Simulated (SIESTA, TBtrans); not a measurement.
# Green-function transport: 1 layer of Pt in V(100), on the host's in-plane sites, first of a series

How does the conductance change along a series of junctions, the first being 1 layer of Pt in V(100), on the host's in-plane sites? The current runs along the third cell vector; the first and last atoms are layers of the leads.

Method: LDA, numerical atomic orbitals (DZP), PseudoDojo norm-conserving files converted to PSML; Green functions with half-infinite leads, in the first sound run; inputs show where later runs differ, in SIESTA 5.4.2 and TBtrans 5.4.2.

This is a report of a sequence of runs, with most program output left out.

## Step 1: The starting structure

The cell holds 18 atoms: 17 V and 1 Pt. Cell: a = 2.990 Å, b = 2.990 Å, c = 27.165 Å, α = 90.0°, β = 90.0°, γ = 90.0°. Regions: left electrode layer, 6 atoms (6 V); scattering region, 6 atoms (5 V and 1 Pt); right electrode layer, 6 atoms (6 V). The structure's axis is c.

Coordinates:

```xyz
18
Lattice="2.9900 0.0000 0.0000 0.0000 2.9900 0.0000 0.0000 0.0000 27.1647" Properties=species:S:1:pos:R:3 pbc="T T T"
V     0.0000    0.0000    0.7475
V     1.4950    1.4950    2.2425
V     0.0000    0.0000    3.7375
V     1.4950    1.4950    5.2325
V     0.0000    0.0000    6.7275
V     1.4950    1.4950    8.2225
V     0.0000    0.0000    9.7175
V     1.4950    1.4950   11.2125
Pt    0.0000    0.0000   12.8349
V     1.4950    1.4950   14.4572
V     0.0000    0.0000   15.9522
V     1.4950    1.4950   17.4472
V     0.0000    0.0000   18.9422
V     1.4950    1.4950   20.4372
V     0.0000    0.0000   21.9322
V     1.4950    1.4950   23.4272
V     0.0000    0.0000   24.9222
V     1.4950    1.4950   26.4172
```

## Step 2: Bulk run of the lead

The half-infinite leads enter through self-energies, which come from the Hamiltonian of one bulk principal layer. This run also gives the lead's Fermi level, to which the junction is matched.

The input, ELEC.fdf:

```
SystemLabel ELEC
NumberOfAtoms 6
NumberOfSpecies 2
%block ChemicalSpeciesLabel
  1 23 V
  2 78 Pt
%endblock ChemicalSpeciesLabel
LatticeConstant 1.0 Ang
%block LatticeVectors
  2.990000 0.000000 0.000000
  0.000000 2.990000 0.000000
  0.000000 0.000000 8.970000
%endblock LatticeVectors
AtomicCoordinatesFormat Ang
%block AtomicCoordinatesAndAtomicSpecies
  0.000000 0.000000 0.747500 1
  1.495000 1.495000 2.242500 1
  0.000000 0.000000 3.737500 1
  1.495000 1.495000 5.232500 1
  0.000000 0.000000 6.727500 1
  1.495000 1.495000 8.222500 1
%endblock AtomicCoordinatesAndAtomicSpecies
XC.Functional LDA
XC.Authors PW92
PAO.BasisSize DZP
PAO.EnergyShift 0.01 Ry
PAO.SplitNorm 0.15
Mesh.Cutoff 300 Ry
ElectronicTemperature 300 K
Spin non-polarized
MaxSCFIterations 200
SCF.MustConverge true
SCF.DM.Tolerance 0.0001
SCF.H.Tolerance 0.001 eV
SCF.Mixer.Method Pulay
SCF.Mixer.Weight 0.05
SCF.Mixer.History 10
WriteMullikenPop 1
%block kgrid.MonkhorstPack
  10 0 0 0.0
  0 10 0 0.0
  0 0 12 0.0
%endblock kgrid.MonkhorstPack
Diag.ParallelOverK true
TS.HS.Save true
TS.DE.Save true
```

Command:

```
> OMP_NUM_THREADS=1 mpirun -n 4 siesta ELEC.fdf > s0.lead.out
```

It took 26 s on 4 MPI ranks of Arm Neoverse V1, shared host; peak memory 0.75 GiB.

Numbers from this step:

- free energy: -12038.4382 eV
- Fermi energy: -6.838 eV
- orbitals: 114
- largest coupling past the next principal layer: 0 eV

SIESTA lists orbital radii in bohr. The longest on the lead's atoms, 7.30 bohr, is 3.86 Å, so two such orbitals overlap up to 7.72 Å; the nearest atoms of layers two apart are 10.68 Å apart. The projectors of the pseudopotentials let the Hamiltonian reach a little farther than the overlap.

The open system couples each principal layer to its neighbours alone. The stored Hamiltonian has no element past the next layer.

## Step 3: Self-consistent junction, 0 V, 18 atoms, case layers 1

This step: LDA, numerical atomic orbitals (DZP), PseudoDojo norm-conserving files converted to PSML; periodic run of the junction (SIESTA 5.4.2).

The junction runs as a periodic cell, and its Hamiltonian is saved for the transmission.

The input, DEV.fdf:

```
SystemLabel DEV
NumberOfAtoms 18
NumberOfSpecies 2
%block ChemicalSpeciesLabel
  1 23 V
  2 78 Pt
%endblock ChemicalSpeciesLabel
LatticeConstant 1.0 Ang
%block LatticeVectors
  2.990000 0.000000 0.000000
  0.000000 2.990000 0.000000
  0.000000 0.000000 27.164722
%endblock LatticeVectors
AtomicCoordinatesFormat Ang
%block AtomicCoordinatesAndAtomicSpecies
  0.000000 0.000000 0.747500 1
  1.495000 1.495000 2.242500 1
  0.000000 0.000000 3.737500 1
  1.495000 1.495000 5.232500 1
  0.000000 0.000000 6.727500 1
  1.495000 1.495000 8.222500 1
  0.000000 0.000000 9.717500 1
  1.495000 1.495000 11.212500 1
  0.000000 0.000000 12.834861 2
  1.495000 1.495000 14.457222 1
  0.000000 0.000000 15.952222 1
  1.495000 1.495000 17.447222 1
  0.000000 0.000000 18.942222 1
  1.495000 1.495000 20.437222 1
  0.000000 0.000000 21.932222 1
  1.495000 1.495000 23.427222 1
  0.000000 0.000000 24.922222 1
  1.495000 1.495000 26.417222 1
%endblock AtomicCoordinatesAndAtomicSpecies
XC.Functional LDA
XC.Authors PW92
PAO.BasisSize DZP
PAO.EnergyShift 0.01 Ry
PAO.SplitNorm 0.15
Mesh.Cutoff 300 Ry
ElectronicTemperature 300 K
Spin non-polarized
MaxSCFIterations 200
SCF.MustConverge true
SCF.DM.Tolerance 0.0001
SCF.H.Tolerance 0.001 eV
SCF.Mixer.Method Pulay
SCF.Mixer.Weight 0.05
SCF.Mixer.History 10
WriteMullikenPop 1
%block kgrid.MonkhorstPack
  10 0 0 0.0
  0 10 0 0.0
  0 0 2 0.0
%endblock kgrid.MonkhorstPack
%block TS.Elecs
  Left
  Right
%endblock TS.Elecs
%block TS.Elec.Left
  HS ELEC.TSHS
  DM-init bulk
  chemical-potential Left
  semi-inf-direction -A3
  electrode-position 1
  bulk true
  Eta 0.0001 eV
  Out-of-core true
  tbt.Out-of-core false
%endblock TS.Elec.Left
%block TS.Elec.Right
  HS ELEC.TSHS
  DM-init bulk
  chemical-potential Right
  semi-inf-direction +A3
  electrode-position end -1
  bulk true
  Eta 0.0001 eV
  Out-of-core true
  tbt.Out-of-core false
%endblock TS.Elec.Right
%block TS.ChemPots
  Left
  Right
%endblock TS.ChemPots
%block TS.ChemPot.Left
  mu V/2
  contour.eq
    begin
      C-Left
      T-Left
    end
%endblock TS.ChemPot.Left
%block TS.Contour.C-Left
  part circle
  from -120.0 eV + V/2 to -10 kT + V/2
  points 40
  method g-legendre
%endblock TS.Contour.C-Left
%block TS.Contour.T-Left
  part tail
  from prev to inf
  points 10
  method g-fermi
%endblock TS.Contour.T-Left
%block TS.ChemPot.Right
  mu -V/2
  contour.eq
    begin
      C-Right
      T-Right
    end
%endblock TS.ChemPot.Right
%block TS.Contour.C-Right
  part circle
  from -120.0 eV - V/2 to -10 kT - V/2
  points 40
  method g-legendre
%endblock TS.Contour.C-Right
%block TS.Contour.T-Right
  part tail
  from prev to inf
  points 10
  method g-fermi
%endblock TS.Contour.T-Right
TS.Elecs.Neglect.Principal true
TS.Contours.Eq.Pole 2.5 eV
%block TS.Contours.nEq
  neq
%endblock TS.Contours.nEq
%block TS.Contour.nEq.neq
  part line
  from -|V|/2 - 5 kT to |V|/2 + 5 kT
  delta 0.02 eV
  method mid-rule
%endblock TS.Contour.nEq.neq
Diag.ParallelOverK true
SaveElectrostaticPotential true
DM.UseSaveDM true
SolutionMethod diagon
TS.HS.Save true
```

Command:

```
> OMP_NUM_THREADS=1 mpirun -n 4 siesta DEV.fdf > s0.scf0.out
```

Wall time 3.3 min (4 MPI ranks); peak memory 1 GiB.

Numbers from this step:

```yaml
free_energy: -37665.1687 eV
fermi_energy: -6.430 eV
orbitals: 342
lead_step: 0.005280 eV
```

This run is periodic; the leads' self-energies come in only at the next step. Counted from each run's Fermi level, the end layer's on-site energies lie 0.0053 eV from those of the bulk electrode, a small step on average.

## Step 4: T(E) at 0 V, 18 atoms, case layers 1

This step: LDA, numerical atomic orbitals (DZP), PseudoDojo norm-conserving files converted to PSML; Hamiltonian of the periodic cell between leads' self-energies (TBtrans 5.4.2).

T(E) comes from the Green function of the saved Hamiltonian with both leads attached, energy by energy.

The input, TBT.fdf:

```
TS.Voltage 0 eV
TBT.HS DEV.TSHS
%block TBT.k
  18 0 0 0.0
  0 18 0 0.0
  0 0 1 0.0
%endblock TBT.k
%block TBT.Contour.line
  from -1.02 eV to 1.02 eV
  delta 0.04 eV
  method mid-rule
%endblock TBT.Contour.line
TBT.T.Bulk true
TBT.DOS.Gf true
TBT.T.Eig 0
TBT.Elecs.Eta 0.0001 eV
%include DEV.fdf
```

Command:

```
> OMP_NUM_THREADS=1 mpirun -n 4 tbtrans TBT.fdf > s0.tbt0.out
```

The job ended after 5.9 min (4 MPI ranks; peak memory 0.21 GiB).

This step gave:

| Quantity | Value |
| --- | --- |
| transmission at the Fermi level | 0.9437 |
| open channels of the lead | 2.561 |
| conductance | 0.9436 G₀ |
| conductance per area | 8.18e14 S/m² |

One spin. Transmission against energy, zero at the Fermi level:

energy (eV), transmission and a bar from the least value:
```
   -1.000      0.631 #########
   -0.960      0.611 ########
   -0.880      0.696 #############
   -0.840      0.679 ############
   -0.800      0.676 ############
   -0.720      0.639 ##########
   -0.680      0.702 ##############
   -0.640      0.718 ###############
   -0.560      0.642 ##########
   -0.520      0.631 #########
   -0.440      0.577 ######
   -0.400      0.634 ##########
   -0.360      0.682 ############
   -0.280      0.756 #################
   -0.240      0.850 ######################
   -0.200      0.887 ########################
   -0.120      0.935 ###########################
   -0.080      0.962 #############################
   -0.040      0.925 ###########################
    0.000      0.944 ############################
    0.040      0.943 ############################
    0.080      0.983 ##############################
    0.120      0.969 #############################
    0.200      0.942 ############################
    0.240      0.853 ######################
    0.280      0.757 #################
    0.360      0.576 ######
    0.400      0.559 #####
    0.440      0.563 #####
    0.520      0.508 ##
    0.560      0.500 ##
    0.640      0.469 
    0.680      0.482 #
    0.720      0.496 ##
    0.800      0.511 ##
    0.840      0.493 #
    0.880      0.526 ###
    0.960      0.498 ##
    1.000      0.473
```

At the mean Fermi level; k in fractions of b1, b2. Transmission by k, the first 40 of 164 rows:

| k1 | k2 | weight | t |
| --- | --- | --- | --- |
| -0.4444 | 0 | 0.006173 | 2.698 |
| -0.3889 | 0 | 0.006173 | 2.052 |
| -0.3333 | 0 | 0.006173 | 1.431 |
| -0.2778 | 0 | 0.006173 | 1.571 |
| -0.2222 | 0 | 0.006173 | 1.894 |
| -0.1667 | 0 | 0.006173 | 1.691 |
| -0.1111 | 0 | 0.006173 | 0.8988 |
| -0.05556 | 0 | 0.006173 | 0.0061 |
| 0 | 0 | 0.003086 | 0.2097 |
| 0.5 | 0 | 0.003086 | 2.736 |
| -0.4444 | 0.05556 | 0.006173 | 2.172 |
| -0.3889 | 0.05556 | 0.006173 | 1.683 |
| -0.3333 | 0.05556 | 0.006173 | 1.402 |
| -0.2778 | 0.05556 | 0.006173 | 1.204 |
| -0.2222 | 0.05556 | 0.006173 | 1.314 |
| -0.1667 | 0.05556 | 0.006173 | 1.159 |
| -0.1111 | 0.05556 | 0.006173 | 0.6165 |
| -0.05556 | 0.05556 | 0.006173 | 0.05512 |
| 0 | 0.05556 | 0.006173 | 0.0061 |
| 0.05556 | 0.05556 | 0.006173 | 0.05512 |
| 0.1111 | 0.05556 | 0.006173 | 0.6165 |
| 0.1667 | 0.05556 | 0.006173 | 1.159 |
| 0.2222 | 0.05556 | 0.006173 | 1.314 |
| 0.2778 | 0.05556 | 0.006173 | 1.204 |
| 0.3333 | 0.05556 | 0.006173 | 1.402 |
| 0.3889 | 0.05556 | 0.006173 | 1.683 |
| 0.4444 | 0.05556 | 0.006173 | 2.172 |
| 0.5 | 0.05556 | 0.006173 | 2.111 |
| -0.4444 | 0.1111 | 0.006173 | 1.607 |
| -0.3889 | 0.1111 | 0.006173 | 1.158 |
| -0.3333 | 0.1111 | 0.006173 | 0.822 |
| -0.2778 | 0.1111 | 0.006173 | 0.6828 |
| -0.2222 | 0.1111 | 0.006173 | 0.8473 |
| -0.1667 | 0.1111 | 0.006173 | 1.173 |
| -0.1111 | 0.1111 | 0.006173 | 0.9434 |
| -0.05556 | 0.1111 | 0.006173 | 0.6165 |
| 0 | 0.1111 | 0.006173 | 0.8988 |
| 0.05556 | 0.1111 | 0.006173 | 0.6165 |
| 0.1111 | 0.1111 | 0.006173 | 0.9434 |
| 0.1667 | 0.1111 | 0.006173 | 1.173 |

Mulliken DOS an atom, one spin over height of the atomic layer and energy from the Fermi level.

Values in states/eV, 22 rows by 6 columns, each cell a mean:
```
0.21 0.58 0.15 0.58 0.21 0.29
0.38 0.92 0.49 0.92 0.38 0.32
0.37 0.83 0.40 0.83 0.37 0.31
0.29 0.79 0.27 0.79 0.29 0.30
0.29 0.82 0.33 0.82 0.29 0.26
0.33 0.80 0.30 0.80 0.33 0.26
0.28 0.59 0.18 0.59 0.28 0.26
0.36 0.92 0.32 0.91 0.37 0.36
0.42 1.05 0.38 1.05 0.43 0.46
0.45 0.74 0.35 0.74 0.47 0.50
0.87 0.95 0.53 0.95 0.93 0.88
1.00 1.04 0.65 1.03 1.07 1.04
0.65 0.65 0.35 0.65 0.69 0.77
0.75 0.75 0.37 0.75 0.81 0.92
0.65 0.57 0.26 0.57 0.70 0.86
0.69 0.58 0.31 0.58 0.75 0.86
0.67 0.55 0.31 0.55 0.74 0.84
0.68 0.52 0.20 0.51 0.76 0.85
0.69 0.52 0.20 0.52 0.77 0.88
0.75 0.56 0.24 0.56 0.84 0.93
0.86 0.71 0.26 0.71 0.96 0.96
0.76 0.58 0.21 0.57 0.85 0.90
```
Columns: height of the atomic layer (Å) from 9.72 to 17.4; rows upwards: energy from the Fermi level (eV) from -1 to 1.

One spin. The open channels of the lead by energy, zero at the Fermi level:

| energy (eV) | open channels of the lead |
| --- | --- |
| -1.000 | 1.97 |
| -0.960 | 1.85 |
| -0.880 | 2.04 |
| -0.840 | 2.13 |
| -0.800 | 2.08 |
| -0.720 | 2.21 |
| -0.680 | 2.24 |
| -0.640 | 2.30 |
| -0.560 | 2.20 |
| -0.520 | 2.40 |
| -0.440 | 2.18 |
| -0.400 | 2.28 |
| -0.360 | 2.48 |
| -0.280 | 2.84 |
| -0.240 | 2.89 |
| -0.200 | 2.82 |
| -0.120 | 2.78 |
| -0.080 | 2.78 |
| -0.040 | 2.72 |
| 0.000 | 2.56 |
| 0.040 | 2.44 |
| 0.080 | 2.30 |
| 0.120 | 2.25 |
| 0.200 | 2.12 |
| 0.240 | 1.97 |
| 0.280 | 1.85 |
| 0.360 | 1.45 |
| 0.400 | 1.30 |
| 0.440 | 1.28 |
| 0.520 | 1.20 |
| 0.560 | 1.23 |
| 0.640 | 1.21 |
| 0.680 | 1.07 |
| 0.720 | 1.12 |
| 0.800 | 1.10 |
| 0.840 | 1.12 |
| 0.880 | 1.14 |
| 0.960 | 1.10 |
| 1.000 | 1.05 |

One spin; device region. Table of density of states, device by energy, zero at the Fermi level; read off at these points:

| energy (eV) | density of states, device (states/eV) |
| --- | --- |
| -1.000 | 4.39 |
| -0.920 | 3.63 |
| -0.880 | 5.34 |
| -0.800 | 4.12 |
| -0.720 | 3.41 |
| -0.640 | 3.69 |
| -0.600 | 3.37 |
| -0.520 | 3.93 |
| -0.440 | 4.03 |
| -0.360 | 3.47 |
| -0.320 | 3.46 |
| -0.240 | 4.71 |
| -0.160 | 3.56 |
| -0.120 | 3.61 |
| -0.080 | 5.36 |
| -0.040 | 3.20 |
| 0.000 | 11.9 |
| 0.040 | 3.25 |
| 0.120 | 3.17 |
| 0.160 | 3.31 |
| 0.240 | 4.03 |
| 0.320 | 3.35 |
| 0.360 | 2.56 |
| 0.440 | 2.11 |
| 0.520 | 2.86 |
| 0.600 | 2.93 |
| 0.640 | 2.62 |
| 0.720 | 2.90 |
| 0.800 | 2.77 |
| 0.840 | 5.48 |
| 0.880 | 3.31 |
| 0.920 | 1.61 |
| 1.000 | 2.64 |

The conductance is 0.944 G0. By hand: With G0 = 2e²/h = 77.48 µS, G = 0.944 × 77.48 µS = 73.1 µS, a resistance of 13.7 kΩ a cell. Per area that is a resistance of 0.00122 Ω µm², or 0.773 fΩ m² once the contact resistance of the lead's 2.565 channels (thermal mean) is taken off.

## Step 5: Self-consistent junction, 0 V, 18 atoms, case layers 2

This step: LDA, numerical atomic orbitals (DZP), PseudoDojo norm-conserving files converted to PSML; periodic run of the junction (SIESTA 5.4.2).

System of this step: 2 layers of Pt in V(100), on the host's in-plane sites. The cell holds 18 atoms: 16 V and 2 Pt. Its edges and angles: a = 2.990 Å, b = 2.990 Å, c = 27.419 Å, α = 90.0°, β = 90.0°, γ = 90.0°. Regions: left electrode layer, 6 atoms (6 V); scattering region, 6 atoms (4 V and 2 Pt); right electrode layer, 6 atoms (6 V). The structure's axis is c.

Changed here: layers 2.

DEV.fdf, as its differences from that of step 3:

```diff
@@ -11,3 +11,3 @@
   0.000000 2.990000 0.000000
-  0.000000 0.000000 27.164722
+  0.000000 0.000000 27.419445
 %endblock LatticeVectors
@@ -24,11 +24,11 @@
   0.000000 0.000000 12.834861 2
-  1.495000 1.495000 14.457222 1
-  0.000000 0.000000 15.952222 1
-  1.495000 1.495000 17.447222 1
-  0.000000 0.000000 18.942222 1
-  1.495000 1.495000 20.437222 1
-  0.000000 0.000000 21.932222 1
-  1.495000 1.495000 23.427222 1
-  0.000000 0.000000 24.922222 1
-  1.495000 1.495000 26.417222 1
+  1.495000 1.495000 14.584584 2
+  0.000000 0.000000 16.206945 1
+  1.495000 1.495000 17.701945 1
+  0.000000 0.000000 19.196945 1
+  1.495000 1.495000 20.691945 1
+  0.000000 0.000000 22.186945 1
+  1.495000 1.495000 23.681945 1
+  0.000000 0.000000 25.176945 1
+  1.495000 1.495000 26.671945 1
 %endblock AtomicCoordinatesAndAtomicSpecies
```

Command:

```
> OMP_NUM_THREADS=1 mpirun -n 4 siesta DEV.fdf > s1.scf0.out
```

Wall time 3.6 min (4 MPI ranks); peak memory 1 GiB.

Counted from each run's Fermi level, the end layer's on-site energies lie 0.0033 eV from those of the bulk electrode, a small step on average. The largest force on an atom between the electrode layers is 2.4 eV/Å, so this geometry lies well off its minimum at this level.

## Step 6: T(E) at 0 V, 18 atoms, case layers 2

This step: LDA, numerical atomic orbitals (DZP), PseudoDojo norm-conserving files converted to PSML; Hamiltonian of the periodic cell between leads' self-energies (TBtrans 5.4.2).

TBT.fdf is that of step 4.

Command:

```
> OMP_NUM_THREADS=1 mpirun -n 4 tbtrans TBT.fdf > s1.tbt0.out
```

Elapsed: 5.8 min, on 4 MPI ranks; peak memory 0.25 GiB.

One spin. Transmission against energy, zero at the Fermi level:

energy (eV), transmission and a bar from the least value:
```
   -1.000      0.532 ############
   -0.920      0.571 ###############
   -0.800      0.505 ##########
   -0.720      0.494 #########
   -0.640      0.570 ###############
   -0.600      0.523 ###########
   -0.520      0.571 ###############
   -0.480      0.620 ##################
   -0.440      0.572 ###############
   -0.320      0.503 #########
   -0.240      0.585 ################
   -0.160      0.652 #####################
   -0.040      0.768 ##############################
    0.000      0.764 ##############################
    0.040      0.671 ######################
    0.160      0.605 #################
    0.240      0.570 ###############
    0.320      0.533 ############
    0.440      0.411 ##
    0.520      0.396 #
    0.600      0.416 ###
    0.640      0.418 ###
    0.720      0.383 
    0.800      0.403 ##
    0.920      0.392 #
    1.000      0.401 #
```

The conductance is 0.726 G0, 23 % under that of the case layers 1. Per area that is a resistance of 0.00159 Ω µm², or 1.14 fΩ m² once the contact resistance of the lead's 2.565 channels (thermal mean) is taken off.

## Step 7: Self-consistent junction, 0 V, 20 atoms, case layers 3

This step: LDA, numerical atomic orbitals (DZP), PseudoDojo norm-conserving files converted to PSML; periodic run of the junction (SIESTA 5.4.2).

System of this step: 3 layers of Pt in V(100), on the host's in-plane sites. The cell holds 20 atoms: 17 V and 3 Pt. Its edges and angles: a = 2.990 Å, b = 2.990 Å, c = 30.664 Å, α = 90.0°, β = 90.0°, γ = 90.0°. Regions: left electrode layer, 6 atoms (6 V); scattering region, 8 atoms (5 V and 3 Pt); right electrode layer, 6 atoms (6 V). The structure's axis is c.

Changed here: layers 3.

DEV.fdf, as its differences from that of step 5:

```diff
@@ -1,3 +1,3 @@
 SystemLabel DEV
-NumberOfAtoms 18
+NumberOfAtoms 20
 NumberOfSpecies 2
@@ -11,3 +11,3 @@
   0.000000 2.990000 0.000000
-  0.000000 0.000000 27.419445
+  0.000000 0.000000 30.664167
 %endblock LatticeVectors
@@ -25,10 +25,12 @@
   1.495000 1.495000 14.584584 2
-  0.000000 0.000000 16.206945 1
-  1.495000 1.495000 17.701945 1
-  0.000000 0.000000 19.196945 1
-  1.495000 1.495000 20.691945 1
-  0.000000 0.000000 22.186945 1
-  1.495000 1.495000 23.681945 1
-  0.000000 0.000000 25.176945 1
-  1.495000 1.495000 26.671945 1
+  0.000000 0.000000 16.334306 2
+  1.495000 1.495000 17.956667 1
+  0.000000 0.000000 19.451667 1
+  1.495000 1.495000 20.946667 1
+  0.000000 0.000000 22.441667 1
+  1.495000 1.495000 23.936667 1
+  0.000000 0.000000 25.431667 1
+  1.495000 1.495000 26.926667 1
+  0.000000 0.000000 28.421667 1
+  1.495000 1.495000 29.916667 1
 %endblock AtomicCoordinatesAndAtomicSpecies
```

Command:

```
> OMP_NUM_THREADS=1 mpirun -n 4 siesta DEV.fdf > s2.scf0.out
```

The job ended after 5.9 min (4 MPI ranks; peak memory 1.1 GiB).

Counted from each run's Fermi level, the end layer's on-site energies lie 0.0057 eV from those of the bulk electrode, a small step on average. The largest force on an atom between the electrode layers is 2.0 eV/Å, so this geometry lies well off its minimum at this level.

## Step 8: T(E) at 0 V, 20 atoms, case layers 3

This step: LDA, numerical atomic orbitals (DZP), PseudoDojo norm-conserving files converted to PSML; Hamiltonian of the periodic cell between leads' self-energies (TBtrans 5.4.2).

TBT.fdf is that of step 6.

Command:

```
> OMP_NUM_THREADS=1 mpirun -n 4 tbtrans TBT.fdf > s2.tbt0.out
```

Elapsed: 5.9 min, on 4 MPI ranks; peak memory 0.21 GiB.

One spin. Transmission against energy, zero at the Fermi level:

| energy (eV) | transmission |
| --- | --- |
| -1.000 | 0.677 |
| -0.960 | 0.713 |
| -0.880 | 0.762 |
| -0.840 | 0.756 |
| -0.800 | 0.688 |
| -0.720 | 0.613 |
| -0.680 | 0.674 |
| -0.640 | 0.738 |
| -0.560 | 0.556 |
| -0.520 | 0.544 |
| -0.440 | 0.526 |
| -0.400 | 0.503 |
| -0.360 | 0.528 |
| -0.280 | 0.577 |
| -0.240 | 0.702 |
| -0.200 | 0.664 |
| -0.120 | 0.660 |
| -0.080 | 0.601 |
| -0.040 | 0.560 |
| 0.000 | 0.591 |
| 0.040 | 0.502 |
| 0.080 | 0.465 |
| 0.120 | 0.447 |
| 0.200 | 0.418 |
| 0.240 | 0.418 |
| 0.280 | 0.417 |
| 0.360 | 0.353 |
| 0.400 | 0.315 |
| 0.440 | 0.336 |
| 0.520 | 0.351 |
| 0.560 | 0.292 |
| 0.640 | 0.307 |
| 0.680 | 0.296 |
| 0.720 | 0.284 |
| 0.800 | 0.322 |
| 0.840 | 0.286 |
| 0.880 | 0.282 |
| 0.960 | 0.272 |
| 1.000 | 0.249 |

The conductance is 0.553 G0, 0.59 times that of the case layers 1. Per area that is a resistance of 0.00209 Ω µm², or 1.64 fΩ m² once the contact resistance of the lead's 2.565 channels (thermal mean) is taken off.

(Part 1 of 2 ends here.)

[Logs are printed without paths, hosts, clocks, repeated set-up lines and the standing remarks that a program may print on its own settings, such as how far it seeks lower states.]

[Hosts, paths, dates, database ids (printed as entryN), source tags and the programs' standing remarks are cut or masked in the printed files.]
